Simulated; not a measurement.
# Calculated records

```xyz
3
Lattice="3.312 0.000 0.000 -1.656 2.868 0.000 0.000 0.000 21.134" Properties=species:S:1:pos:R:3 subject="2H-TaS2 monolayer in a perpendicular field" method="plane-wave DFT, PBE-D3(BJ), built-in PAW (and 1 further level or step)" program="unnamed code" settings_of_one_run="cutoff 420 eV, 18×18×1 k-mesh, smearing width 0.02585 eV, 1 layers, stack 2H-TaS2 monolayer" cost="4 runs, 1.9 min in all on 2 threads of Intel Xeon Platinum 8488C (Sapphire Rapids), shared host (the runs of this entry)" notes="The program’s warnings: xc potential rough in thin density. The first relaxation ran with spin and lost its moment, and the later runs have none; other magnetic states were not tried. Spin-orbit coupling is left out, which matters for the bands of elements this heavy." gap_without_field="none" work_function_upper_face="5.91 eV" equivalent_conductor_thickness_atoms_held="5.11 Å"
S     0.000    1.912    9.000
Ta    0.000    0.000   10.567
S     0.000    1.912   12.134
```

[Logs are printed without paths, hosts, clocks, repeated set-up lines and the standing remarks that a program may print on its own settings, such as how far it seeks lower states.]

[Hosts, paths, dates, database ids (printed as entryN), source tags and the programs' standing remarks are cut or masked in the printed files.]

[Maps of the electrostatic potential energy from the program leave out the sawtooth potential of an applied field or a dipole correction, so their vacuum need not be flat; planar profiles and work functions include it.]
